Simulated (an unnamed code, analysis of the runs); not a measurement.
# Scatterers in a linear Ge chain, part 3 of 6

Wanted: T(E), conductance and thermopower of the chain with each of a few defects.

unnamed code; DFT RPBE, plane waves, PAW; relaxation of a chain's period (the session's first sound run).

So far, channels at the energy nearest the Fermi level, one spin: step 3 (the perfect wire) 3.

## Step 5: The open system, 14 atoms, defect one Ge replaced by Zn

This step: DFT RPBE, plane waves, PAW; transmission of a junction in a chain (unnamed code).

The cell is now read as a scatterer between two semi-infinite leads, named by two sites one period apart. The scattering states in its self-consistent potential are matched to the leads' states at each energy. One point across is taken, as for a wire in vacuum.

Contents of input.yaml:

```yaml
crystal:
  lattice:
    - [7.5, 0.0, 0.0]
    - [0.0, 7.5, 0.0]
    - [0.0, 0.0, 33.2733796832]
  atoms:
    - { symbol: Ge, position: [0.5, 0.5, 0.0] }
    - { symbol: Ge, position: [0.5, 0.5, 0.07135129] }
    - { symbol: Ge, position: [0.5, 0.5, 0.142702579] }
    - { symbol: Ge, position: [0.5, 0.5, 0.214053869] }
    - { symbol: Ge, position: [0.5, 0.5, 0.2859950261] }
    - { symbol: Ge, position: [0.5, 0.5, 0.3585824348] }
    - { symbol: Ge, position: [0.5, 0.5, 0.4267076721] }
    - { symbol: Zn, position: [0.5, 0.5, 0.5] }
    - { symbol: Ge, position: [0.5, 0.5, 0.5732923279] }
    - { symbol: Ge, position: [0.5, 0.5, 0.6414175652] }
    - { symbol: Ge, position: [0.5, 0.5, 0.7140049739] }
    - { symbol: Ge, position: [0.5, 0.5, 0.785946131] }
    - { symbol: Ge, position: [0.5, 0.5, 0.857297421] }
    - { symbol: Ge, position: [0.5, 0.5, 0.92864871] }
kpoints:
  mp_grid: { grid: [1, 1, 4] }
scf:
  occupations: { method: fermi_dirac, width: 0.05 }
hamiltonian:
  xc: rpbe
output:
  transmission:
    e_range: [-2, 2]
    de: 0.035
    kmesh: [1, 1]
    reduced_basis: true
    leads: [[13, 0]]
  dos: { projected: true, e_range: [-4, 3] }
  write_potential: true
  write_density: true
  volumetric_format: npy
  elf: true
```

On the command line:

```sh
$ dft run input.yaml --threads 4 --pin off --max-ram 8192MiB --backend cpu --events-out ev --progress --plain --runs-dir out
```

Numbers of over 12 decimals in the logs are rounded to 6 here.

What it wrote:

```text
[...]
Crystal: 14 atoms, lattice volume = 1871.628 Å³
Basis set: ecut = 420 eV, 36599 PW (Γ)
Bands: 117, of which v1, the nominal top of the filled ones, is band 97 counted from 1 (96 counted from 0)
Symmetry: 16 space group operations
[...]
k-points: 3 of 4
[...]
SCF iter   1: F=—  HF=-59214.722847 eV  |F-HF|=—  |Δ(HF+E_count)|=         —  Δρ=2.83e-3  dr2=9.24e-1  ethr=1.77e-3  ⟨swp⟩=6.0  Hψ=1271  notcnv=0
[...]
SCF iter  11: F=-59214.644696 eV  HF=-59214.644696 eV  |F-HF|=1.90e-8  |Δ(HF+E_count)|=  4.80e-10  Δρ=6.05e-7  dr2=2.55e-8  ethr=5.15e-11  ⟨swp⟩=9.3  Hψ=976  notcnv=0
SCF 1 converged in 11 iterations: F = -59214.644696 eV  dr2 = 2.55e-8
[...]
transmission: 42 of 252 steps passed
transmission: 84 of 252 steps passed
[...]
transmission: 252 of 252 steps passed
WARN: The output density's exchange-correlation potential varies sharply where the density is thin. Do not read a vacuum level from v_tot or v_xc, or from such a field of the output density. On a cell that repeats whose density bears no net charge and no dipole along the vacuum's axis use v_es (v_loc + v_h of the components); under efield.dipole_correction with no amplitude use v_es + v_field, which holds any externa [...]
SCF converged after 11 iterations
Free energy (F): -59214.644696 eV
[...]
Internal energy: -59214.518485 eV  (E = F + TS)
E sigma→0 (E₀):  -59214.581590 eV
Entropy (-TS):   -0.126211 eV (-9.015 meV/atom)
Fermi energy:    -2.478901 eV
[...]
--- Band table (eV) ---
  k-point 0: bands = [... 93 lower, -3.0015, -2.9222, -2.7898, -2.7898, -2.3302, -2.3302, -2.0217, -2.0217, ... 16 higher]
  k-point 1: bands = [... 93 lower, -3.0413, -2.7370, -2.7370, -2.5288, -2.3966, -2.3966, -1.9482, -1.9482, ... 16 higher]
  k-point 2: bands = [... 93 lower, -3.0791, -2.6789, -2.6789, -2.4646, -2.4646, -2.0863, -1.8729, -1.8729, ... 16 higher]
--- Transmission ---
  basis      : 497 plane waves across, 42 finite elements along
  points     : 1, standing for a mesh of 1 x 1
[...]
crystal 0  : Ge1, at the sites [13, 0], period 2.3741 Å, over 16.62 Å; its Hamiltonian steps by up to 63.8 meV: too much for a lead, lay more layers or, if its atoms are ordered, name the step of that order
[...]
filled         : 16.4 meV under the level at which it is neutral
    channels       : 3.000000e0 a spin
[...]
junction   : crystal 0 to crystal 0, 0.49 to 31.39 Å
    transmission   : 1.418493e0 a spin
    error estimate : 4.898511e-4 a spin from the reduction of the transverse basis, at the most 1.382393e-3 at -0.845000 eV
    conductance    : 1.9475e14 S/m² at 300 K (1.9469e14 on every other energy)
    error estimate : 0.0 % from the energy spacing and 0.0 % from band edges of the leads and from resonances (wavevectors taken as independent; lower de), 0.0 % from the reduction of the transverse basis, 3.3 % from the steps of its leads' Hamiltonians or their offsets (lay more layers), 0.4 % from the distance to neutral
    resistance     : 2.7150e-3 Ω µm² beyond half of each lead's own
```

It took 24 s on 4 threads of Intel Xeon Platinum 8559C (Emerald Rapids), shared host; peak memory 3.5 GiB; 88 s of CPU time.

This step gave:

- energy at zero smearing: -59214.5816 eV
- transmission at the energy nearest the Fermi level, one spin: 1.418
- step of the lead's Hamiltonian: 63.8 meV
- conductance of the junction: 1.414 G₀

Table of transmission, one spin by energy, zero at the Fermi level:

| energy (eV) | transmission, one spin |
| --- | --- |
| -2.00 | 0.677 |
| -1.90 | 0.688 |
| -1.79 | 0.697 |
| -1.69 | 0.705 |
| -1.58 | 0.712 |
| -1.48 | 0.719 |
| -1.37 | 0.725 |
| -1.23 | 0.734 |
| -1.12 | 0.740 |
| -1.02 | 0.805 |
| -0.92 | 0.912 |
| -0.81 | 1.13 |
| -0.70 | 1.16 |
| -0.60 | 1.13 |
| -0.49 | 1.15 |
| -0.39 | 1.23 |
| -0.28 | 1.33 |
| -0.18 | 1.42 |
| -0.11 | 1.44 |
| -0.07 | 1.44 |
| -0.01 | 1.42 |
| 0.07 | 1.39 |
| 0.17 | 1.34 |
| 0.28 | 1.30 |
| 0.38 | 1.29 |
| 0.48 | 1.29 |
| 0.59 | 1.31 |
| 0.69 | 1.33 |
| 0.80 | 1.36 |
| 0.91 | 1.40 |
| 1.01 | 1.45 |
| 1.11 | 1.50 |
| 1.22 | 1.56 |
| 1.36 | 1.65 |
| 1.47 | 1.75 |
| 1.57 | 1.86 |
| 1.68 | 1.99 |
| 1.78 | 2.12 |
| 1.89 | 2.26 |
| 1.99 | 2.38 |

Open channels of the lead, one spin against energy, zero at the Fermi level:

energy (eV), open channels of the lead, one spin and a bar from the least value:
```
   -2.000       1.00 
   -1.790       1.00 
   -1.615       1.00 
   -1.405       1.00 
   -1.195       1.00 
   -0.985       3.00 ##############################
   -0.810       3.00 ##############################
   -0.600       3.00 ##############################
   -0.390       3.00 ##############################
   -0.215       3.00 ##############################
   -0.005       3.00 ##############################
    0.205       3.00 ##############################
    0.415       3.00 ##############################
    0.590       3.00 ##############################
    0.800       3.00 ##############################
    1.010       3.00 ##############################
    1.185       3.00 ##############################
    1.395       3.00 ##############################
    1.605       3.00 ##############################
    1.815       3.00 ##############################
```

Projected DOS an atom over height of the atomic layer and energy from the Fermi level. Layers: Ge Ge Ge Ge Ge Ge Ge Zn Ge Ge Ge Ge Ge Ge (hydrogen named only where alone); broadened by a Gaussian of 0.15 eV, since few k-points sample the long cell.

Values in states/eV, 22 rows by 14 columns, each cell a mean:
```
0.52 0.43 0.35 0.65 0.27 0.55 0.49 0.10 0.49 0.55 0.27 0.65 0.35 0.43
0.26 1.29 0.42 1.03 0.77 0.58 0.93 0.21 0.93 0.58 0.77 1.03 0.42 1.29
0.35 0.84 0.44 0.66 0.67 0.39 0.72 0.21 0.72 0.39 0.67 0.66 0.44 0.84
1.29 0.20 1.26 0.20 1.25 0.18 1.01 0.13 1.01 0.18 1.25 0.20 1.26 0.20
1.00 0.43 1.05 0.33 1.19 0.21 1.08 0.03 1.08 0.21 1.19 0.33 1.05 0.43
0.37 1.24 0.57 0.88 1.20 0.36 1.48 0.10 1.48 0.36 1.20 0.88 0.57 1.24
1.12 0.95 0.70 1.41 0.87 0.70 1.73 0.23 1.73 0.70 0.87 1.41 0.70 0.95
1.10 0.88 1.15 1.26 0.52 1.19 1.74 0.22 1.74 1.19 0.52 1.26 1.15 0.88
1.03 1.44 1.53 0.92 1.19 2.06 1.82 0.07 1.82 2.06 1.19 0.92 1.53 1.44
2.00 2.00 1.83 1.93 2.53 2.31 1.52 0.05 1.52 2.31 2.53 1.93 1.83 2.00
1.46 1.51 1.48 1.41 1.36 0.96 0.61 0.20 0.61 0.96 1.36 1.41 1.48 1.51
0.32 0.32 0.31 0.28 0.25 0.22 0.19 0.24 0.19 0.22 0.25 0.28 0.31 0.32
0.06 0.06 0.06 0.06 0.06 0.06 0.06 0.08 0.06 0.06 0.06 0.06 0.06 0.06
0.12 0.11 0.11 0.11 0.12 0.11 0.16 0.05 0.16 0.11 0.12 0.11 0.11 0.11
0.21 0.21 0.21 0.21 0.22 0.20 0.26 0.19 0.26 0.20 0.22 0.21 0.21 0.21
0.17 0.16 0.16 0.16 0.17 0.17 0.19 0.24 0.19 0.17 0.17 0.16 0.16 0.16
0.05 0.05 0.05 0.05 0.05 0.05 0.06 0.07 0.06 0.05 0.05 0.05 0.05 0.05
0.11 0.11 0.11 0.11 0.12 0.09 0.16 0.06 0.16 0.09 0.12 0.11 0.11 0.11
0.24 0.24 0.24 0.24 0.26 0.21 0.32 0.22 0.32 0.21 0.26 0.24 0.24 0.24
0.16 0.16 0.16 0.16 0.17 0.14 0.19 0.22 0.19 0.14 0.17 0.16 0.16 0.16
0.05 0.05 0.05 0.05 0.05 0.04 0.07 0.05 0.07 0.04 0.05 0.05 0.05 0.05
0.16 0.16 0.16 0.16 0.16 0.12 0.24 0.06 0.24 0.12 0.16 0.16 0.16 0.16
```
Columns: height of the atomic layer (Å) from 0 to 30.9; rows upwards: energy from the Fermi level (eV) from -3.98 to 1.47.

Valence density in the ca plane at fractional y = 0.500, with atoms of Ge and Zn within 0.2 Å of it. It is the smooth field of the valence electrons, not physical close to the nuclei.

Ten steps, logarithmic in the rise over the least value, from '0' (0 e/Å³) to '9' (41 e/Å³), each cell a mean:
```
00000000000000000000000000000000000000000000
00000000000000000000000000000000000000000000
00000000000000000000000000000000000000000000
00000000000000000000000000000000000000000000
00000000000000000000000000000000000000000000
00000000000000000000000000000000000000000000
00000000000000000000000000000000000000000000
11001121101121111122110012110011211111211001
42112563111365211256311135521124642113652112
73114896212598422499521259841127973125984112
62113785211487311378411147731126862124873112
21111332111233111133210123311112321112331111
10000111000111000011000001100001110001110000
00000000000000000000000000000000000000000000
00000000000000000000000000000000000000000000
00000000000000000000000000000000000000000000
00000000000000000000000000000000000000000000
00000000000000000000000000000000000000000000
00000000000000000000000000000000000000000000
00000000000000000000000000000000000000000000
```
Columns run along c (16.0 Å, from fractional 0.22 to 0.70 of the cell), rows up along a (7.5 Å). Atoms in or near the plane, at fractional coordinates: Ge at (0.29, 0.50), Ge at (0.36, 0.50), Ge at (0.43, 0.50), Zn at (0.50, 0.50), Ge at (0.57, 0.50), Ge at (0.64, 0.50).

ELF in the ca plane at fractional y = 0.500, with atoms of Ge and Zn within 0.2 Å of it. It is the smooth field of the valence electrons, not physical close to the nuclei.

Ten even steps from '0' (0.00) to '9' (0.63), each cell a mean:
```
00000000000000000000000000000000000000000000
00000000000000000000000000000000000000000000
11000110000111111111000000000001111111111000
32112322111334333333210011110112343333432111
64334554323566655666432222221235666556665323
97557887546899877898754333333468998778997546
98778998768999989998986443345789899999999768
78887667788766799766798433335887668987667887
36876324787522588522588420025974236874226886
05774002687200377311278300015861105862004785
15875103687301478410378410025862015873015786
57887556788645688654688432235986457986457887
88888878878888899877897533335898789998788878
98668998657999988999875444444579999889998657
76445776434788766777642233332346777667886434
43223443212455444554321112211123454444553212
21111111101222222222100001000011222222221101
00000000000001001100000000000000011000100000
00000000000000000000000000000000000000000000
00000000000000000000000000000000000000000000
```
Columns run along c (16.0 Å, from fractional 0.22 to 0.70 of the cell), rows up along a (7.5 Å). Atoms in or near the plane, at fractional coordinates: Ge at (0.29, 0.50), Ge at (0.36, 0.50), Ge at (0.43, 0.50), Zn at (0.50, 0.50), Ge at (0.57, 0.50), Ge at (0.64, 0.50).

Electrostatic potential energy in the ca plane at fractional y = 0.500, with atoms of Ge and Zn within 0.2 Å of it. With pseudopotentials it is smooth inside the atoms' cores, unlike the true potential.

Ten even steps from '0' (-40 eV) to '9' (2 eV), each cell a mean:
```
99999999999999999999999999999999999999999999
99999999999999999999999999999999999999999999
99999999999999999999999999999999999999999999
99999999999999999999999999999999999999999999
99999999999999999999999999999999999999999999
99999999999999999999999999999999999999999999
89998888999888999988899988899998889998889999
57887546888645788654688865578875457886457887
14773002576201367310268620037751014762013774
02651000474000155100047400016730002640001563
03762001475100266200158510026740003651002673
36875224787422577522478742258863236874225786
78998777898877899877789887789987778988778998
99999999999999999999999999999999999999999999
99999999999999999999999999999999999999999999
99999999999999999999999999999999999999999999
99999999999999999999999999999999999999999999
99999999999999999999999999999999999999999999
99999999999999999999999999999999999999999999
99999999999999999999999999999999999999999999
```
Columns run along c (16.0 Å, from fractional 0.22 to 0.70 of the cell; values clipped at the 3rd and 97th percentile), rows up along a (7.5 Å). Atoms in or near the plane, at fractional coordinates: Ge at (0.29, 0.50), Ge at (0.36, 0.50), Ge at (0.43, 0.50), Zn at (0.50, 0.50), Ge at (0.57, 0.50), Ge at (0.64, 0.50).

By hand: the program gives 1.9475 × 10^14 S/m² over the cell's cross-section of 56.25 Å² = 5.625 × 10^-19 m², so one cell conducts 1.095 × 10^-4 S. Divided by G0 = 2e²/h = 7.748 × 10^-5 S this is 1.41 G0, a resistance of 9.13 kΩ.

The conductance is 1.41 G₀, with 3 channels a spin open in the lead. The lead's Hamiltonian steps by 63.8 meV, which the program calls too much for a lead.

## Step 6: Conductance and thermopower from T(E), 14 atoms

This step: Landauer integrals over the computed T(E), interpolated linearly between its energies (analysis of the runs above).

Conductance and thermopower are moments of T(E) over the thermal window; sliding the window along E stands for a gate that leaves T(E) rigid.

Numbers from this step:

- conductance at 300 K, interpolated from T(E): 1.414 G₀
- thermopower at 300 K: 1.798 μV/K
- Lorenz number over L0: 0.9931

T(E) held rigid; rough near sharp steps of T(E). Table of conductance at 300 K by shift of the leads' level:

| shift of the leads' level (eV) | conductance at 300 K (G₀) |
| --- | --- |
| -1.6 | 0.711 |
| -1.4 | 0.723 |
| -1.2 | 0.736 |
| -1.0 | 0.825 |
| -0.8 | 1.12 |
| -0.6 | 1.14 |
| -0.4 | 1.22 |
| -0.2 | 1.40 |
| 0.0 | 1.41 |
| 0.2 | 1.33 |
| 0.4 | 1.29 |
| 0.6 | 1.31 |
| 0.8 | 1.36 |
| 1.0 | 1.44 |
| 1.2 | 1.54 |
| 1.4 | 1.69 |
| 1.6 | 1.90 |

T(E) held rigid; rough near sharp steps of T(E). Thermopower at 300 K against shift of the leads' level:

| shift of the leads' level (eV) | thermopower at 300 K (μV/K) |
| --- | --- |
| -1.65 | -0.731 |
| -1.55 | -0.673 |
| -1.45 | -0.634 |
| -1.40 | -0.620 |
| -1.30 | -0.615 |
| -1.20 | -0.974 |
| -1.10 | -5.26 |
| -1.05 | -6.03 |
| -0.95 | -10.7 |
| -0.85 | -11.9 |
| -0.75 | -2.25 |
| -0.65 | 1.29 |
| -0.60 | 0.369 |
| -0.50 | -2.80 |
| -0.40 | -5.10 |
| -0.30 | -5.21 |
| -0.20 | -3.13 |
| -0.15 | -1.68 |
| -0.05 | 0.939 |
| 0.05 | 2.28 |
| 0.15 | 2.30 |
| 0.20 | 1.98 |
| 0.30 | 1.09 |
| 0.40 | 0.168 |
| 0.50 | -0.591 |
| 0.60 | -1.15 |
| 0.65 | -1.36 |
| 0.75 | -1.68 |
| 0.85 | -1.91 |
| 0.95 | -2.12 |
| 1.05 | -2.36 |
| 1.10 | -2.50 |
| 1.20 | -2.86 |
| 1.30 | -3.30 |
| 1.40 | -3.78 |
| 1.45 | -4.01 |
| 1.55 | -4.40 |
| 1.65 | -4.60 |

The two levels move by half the bias each and T(E) is held rigid. Current from the zero-bias T(E) against bias:

| bias (V) | current from the zero-bias T(E) (μA) |
| --- | --- |
| 0.000 | 0 |
| 0.100 | 10.9 |
| 0.200 | 21.8 |
| 0.300 | 32.6 |
| 0.400 | 43.3 |
| 0.500 | 53.8 |
| 0.600 | 64.0 |
| 0.700 | 74.0 |
| 0.800 | 83.9 |
| 0.900 | 93.5 |
| 1.000 | 103 |
| 1.100 | 113 |
| 1.200 | 122 |
| 1.300 | 131 |
| 1.400 | 141 |
| 1.500 | 151 |
| 1.600 | 160 |
| 1.700 | 170 |
| 1.800 | 179 |
| 1.900 | 188 |
| 2.000 | 197 |

By hand, Mott's formula: S = −(π²k²T/3e) d ln T/dE, and π²k²T/3e = 7.33 μV/K × eV at 300 K. The computed T is 1.44 at -0.075 eV and 1.39 at +0.065 eV, so d ln T/dE ≈ -0.254 per eV and S ≈ 1.86 μV/K, against 1.80 from the integrals.

The thermopower is 1.80 μV/K. The Lorenz ratio is 0.99, where the Wiedemann-Franz law gives 1. Moving the level by up to 0.1 eV either way gives -0.26 to 2.4 μV/K.

(Continued in part 4 of 6.)

[Logs are printed without paths, hosts, clocks, repeated set-up lines and the standing remarks that a program may print on its own settings, such as how far it seeks lower states.]

[Hosts, paths, dates, database ids (printed as entryN), source tags and the programs' standing remarks are cut or masked in the printed files.]
